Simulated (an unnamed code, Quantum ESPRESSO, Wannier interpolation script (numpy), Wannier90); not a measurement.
# free-standing triangular Nb monolayer, spacing 2.74 A in the unnamed code and in Quantum ESPRESSO with Wannier90, part 2 of 2

The same cell of free-standing triangular Nb monolayer, spacing 2.74 A goes through two programs. Which numbers are robust?

unnamed code, and Quantum ESPRESSO with Wannier90; PBE, plane waves, spinors with spin–orbit coupling; Wannier interpolation.

So far, spin Hall conductivity: step 4 (sums over the zone) -0.592.

### Step 8. Wannier90

Level of this step: PBE plane-wave DFT on spinors with spin-orbit coupling, PseudoDojo norm-conserving fully relativistic potentials; Wannier functions (Wannier90).

Wannier90 first disentangles the subspace, then fixes the gauge.

w.win reads:

```
num_wann = 18
num_bands = 81
exclude_bands = 1-8
dis_win_max = 30.52
dis_froz_max = 2.92
dis_num_iter = 200
dis_conv_tol = 1e-7
dis_mix_ratio = 0.8
num_iter = 200
conv_tol = 1e-6
conv_window = 4
num_print_cycles = 50
guiding_centres = true
spinors = true
spn_formatted = true
write_u_matrices = true
begin projections
f=0.000000,0.000000,0.500000:s;p;d
end projections
begin unit_cell_cart
ang
 2.74000000 0.00000000 0.00000000
 -1.37000000 2.37291000 0.00000000
 0.00000000 0.00000000 14.00000000
end unit_cell_cart
begin atoms_frac
Nb 0.00000000 0.00000000 0.50000000
end atoms_frac
mp_grid = 6 6 1
begin kpoints
 0.0000000000 0.0000000000 0.0000000000
 0.0000000000 0.1666666667 0.0000000000
 0.0000000000 0.3333333333 0.0000000000
 ... (the rest of the uniform mesh)
end kpoints
```

Command:

```console
$ OMP_NUM_THREADS=1 mpirun -n 2 wannier90.x w > wannier90.out
```

The log of the run:

```text
[excerpt: banners, tables of k-points and intermediate centres left out]
                                    SYSTEM
                                    ------
                              Lattice Vectors (Ang)
                    a_1     2.740000   0.000000   0.000000
                    a_2    -1.370000   2.372910   0.000000
                    a_3     0.000000   0.000000  14.000000
                   Unit Cell Volume:      91.02483  (Ang^3)
                        Reciprocal-Space Vectors (Ang^-1)
                    b_1     2.293133   1.323941  -0.000000
[...]
 All done: wannier90 exiting
```

Wannier90's subspace iteration was stopped at its cap, which is common practice; the check of the interpolation is the first test of the model.

This step gave:

* gauge-invariant spread: 21.10 Å²
* diagonal spread: 0.03713 Å²
* off-diagonal spread: 4.731 Å²
* total spread: 25.87 Å²

Interpolated by postw90 (geninterp) along a path through the zone, the model misses the run's bands near the Fermi energy by 11 meV r.m.s. (45 meV at most).

### Step 9. Interpolation on dense meshes

The same sums are made on Wannier90's model.

A script takes Wannier90's subspace and gauge as they are, with no iterations of its own, and reads the exact spin matrices. Pairs of states closer than 0.02 eV are damped in the spin and orbital sums (the key broadening serves the optics alone). Meshes are rounded to multiples of the Wannier mesh, and the results are averaged over the point group, which imposes its zeros and equalities. The key l_leaves_out drops the listed p shells from the orbital operator. The cell holds 14.0 Å along the normal, vacuum included. Logs give S/cm of that cell; tables and results give the sheet's conductance, and components with a current or field along the normal have no meaning. The axis is that of the majority spin, which the programs print as a positive magnetization.

berry.in reads:

```
seed = w
model = wannier90
reduce_mesh = true
fermi_energy = -0.08201
temperature = 100
threads = 2
electrons = 5
meshes = 66 66 1  150 150 1  222 222 1
outer_window = -4.68 30.52
frozen_window = -4.68 2.92
l_leaves_out = 2  # p shells of the metals
broadening = 0.1
```

Command:

```console
$ python berry.py berry.in
```

The log of the run:

```text
Wannier interpolation of Berry-phase quantities

 bands 81, functions 18, k-points 36 (6 6 1), neighbours 8
 states in the outer window: 60 to 80; frozen: 8 to 10
 subspace: Omega_I = 21.0973 A^2 [...]; least singular value of the projections 3.59e-02; [...]; share on the trial orbitals 0.9648
 total spread 25.8658 A^2
   n      centre (A)                     spread (A^2)
   1   -0.4254   -0.3068    6.2286     1.5827
   2    0.2804   -0.4453    6.2281     1.5794
   3   -0.4327   -0.2960    7.7734     1.5791
   4    0.2870   -0.4407    7.7728     1.5774
   5    0.4800   -0.2148    6.2284     1.5828
   6   -0.5251   -0.0243    6.2317     1.5809
[...]
sums are averaged over 48 operations of the point group (24 with time reversal)
 Fermi level of the model for 5 electrons at 100 K: -0.0298 eV (+52 meV from the typed one)
 model ready after 1 s

 anomalous Hall conductivity at the Fermi level (S/cm)
   mesh            T = 0: yz          zx          xy    |  T: yz          zx          xy       seconds   points summed
   66   66    1          0.0         0.0         0.0  |         0.0         0.0         0.0       1.2      4356
  150  150    1          0.0         0.0         0.0  |         0.0         0.0         0.0       0.7      2340
  222  222    1          0.0         0.0         0.0  |         0.0         0.0         0.0       1.4      4788
 mesh 66 66 1: spin Hall z:xy x:yz y:zx    -194.6       9.8       9.7; orbital    1014.7    -661.7     394.9; Nernst   0.000   0.000   0.000
 mesh 150 150 1: spin Hall z:xy x:yz y:zx    -167.6       9.9       9.5; orbital    1012.3    -666.9     386.5; Nernst   0.000   0.000   0.000
 mesh 222 222 1: spin Hall z:xy x:yz y:zx    -162.2       9.8       9.5; orbital    1013.0    -665.8     388.7; Nernst   0.000   0.000   0.000
 largest part removed by the averaging on the shifted mesh 66 66 1 (noise of model and mesh): ahc 0, shc 8, ohc 15

 at the Fermi level, T = 100 K: states below 5.002, density of states 1.591 /eV a cell
[...]
plasma energies xx yy zz (eV):    5.398    5.398    0.000
[...]
spin Hall conductivity ((hbar/e) S/cm); rows current, columns field
   x         0.0        0.0        0.0
             0.0        0.0        9.8
             0.0       -9.5        0.0
   y         0.0        0.0       -9.8
             0.0        0.0        0.0
             9.5        0.0        0.0
   z         0.0     -162.2        0.0
           162.2        0.0        0.0
             0.0        0.0        0.0
 orbital (atom-centred) Hall conductivity ((hbar/e) S/cm); rows current, columns field
   x         0.0        0.0        0.0
             0.0        0.0     -665.8
             0.0     -388.7        0.0
   y         0.0        0.0      665.8
             0.0        0.0        0.0
           388.7        0.0        0.0
   z         0.0     1013.0        0.0
         -1013.0        0.0        0.0
             0.0        0.0        0.0
[...]
done after 4 s
```

Run time: 4.8 s. Hardware: 2 threads; peak memory 0.2 GiB.

Counting electrons on the dense mesh moves the Fermi energy by +52 meV from the typed one; the mesh and smearing of the self-consistent run and the miss of the model all enter. All sums of the script use the moved value.

The model follows the run's bands within 1.5 eV of the Fermi energy to 11 meV r.m.s. and 45 meV at worst, inside the 50 and 400 meV that were set as limits.

On the meshes from coarse to fine the spin Hall component z:xy at 100 K reads -0.703, -0.606 and -0.586 (hbar/e) e²/h. The last step changes it by about 3 %.

### Step 10. The two chains compared

Potentials: norm-conserving in the unnamed code, norm-conserving in Quantum ESPRESSO (the same PseudoDojo files). Cutoffs 890 and 952.4 eV, self-consistent meshes 9×9×1 and 9×9×1, smearing 0.05 and 0.05 eV.

```
                                              quantity  unnamed  Quantum ESPRESSO
                spin Hall conductivity ((hbar/e) e²/h)   -0.592            -0.586
miss along the path near the Fermi energy, r.m.s. (eV)  0.01055            0.0112
```

The runs together. Table of spin Hall conductivity by shift of the Fermi energy, zero at the neutral filling; values in (hbar/e) e²/h:

```
shift of the Fermi energy (eV)  unnamed  Quantum ESPRESSO
                         -1.50    0.19             0.229
                         -1.35    2.22              2.44
                         -1.20   0.345             0.298
                         -1.05   0.112             0.108
                         -0.95   0.056             0.045
                         -0.80  -0.036            -0.031
                         -0.65  -0.567            -0.503
                         -0.50  -0.392            -0.361
                         -0.35   0.069             0.189
                         -0.20  -0.433            -0.448
                         -0.05   -1.02            -0.993
                          0.00  -0.592            -0.586
                          0.05  -0.415            -0.423
                          0.20  -0.326            -0.346
                          0.35  -0.516            -0.596
                          0.50   -1.05             -1.10
                          0.65  -0.574            -0.622
                          0.80  -0.245            -0.289
                          0.95  -0.124            -0.165
                          1.05  -0.063            -0.102
                          1.20   0.046             0.012
                          1.35   0.429             0.428
                          1.50    1.12              1.13
```

### Step 11. By hand

The log gives -162.2 (ħ/e) × S/cm for a cell 14.00 Å high. A sheet's conductance is that value times the height: -162.2 S/cm × 14.00×10⁻⁸ cm = -2.271×10⁻⁵ S. One quantum is e²/h = 3.874×10⁻⁵ S, so the sheet carries -0.586 (ħ/e) × e²/h, whatever the vacuum.

### Step 12. Outcome

```yaml
spin_hall_conductivity_dft: -0.592 (hbar/e) e²/h
spin_hall_conductivity_quantum_espresso: -0.586 (hbar/e) e²/h
```

**Reading.** The spin Hall conductivities, -0.592 and -0.586, differ by 1.0 % of the larger, which lies inside the last mesh step of the sums (0.029), so no difference between the programs is shown. Over the scan the two curves (z:xy) lie furthest apart at a shift of -1.35 eV (2.22 against 2.44), which is 9.1 % of the larger curve's peak. Both models are summed by one script on like meshes, so this tests the states and the Wannier functions, not the sum. The spin operators differ too: projected for the unnamed code, exact for Quantum ESPRESSO. The orbital Hall values in the logs, 3.79 and 3.66, rest on different operators (the key l_leaves_out is set in one alone) and can't be compared. Only the intrinsic part is computed; wherever there are carriers, scattering adds side-jump and skew parts of either sign. The typed moments were lost or fell under 0.15 μB, so the values are those of a state taken as non-magnetic. The atoms were not relaxed.

[Logs and program files are shortened in this print: banners, set-up blocks, solver, clock and traceback lines can be left out without a mark of their own.]

[Logs are printed without paths, hosts, clocks, repeated set-up lines and the standing remarks that a program may print on its own settings, such as how far it seeks lower states.]

[Hosts, paths, dates, database ids (printed as entryN), source tags and the programs' standing remarks are cut or masked in the printed files.]

[Where a cell is said to come from a database of computed structures, the database is the Materials Project.]

[Lattice constants of own cells that a recipe calls measured were typed without a cited source.]

[This study's Quantum ESPRESSO runs used version 7.5.]
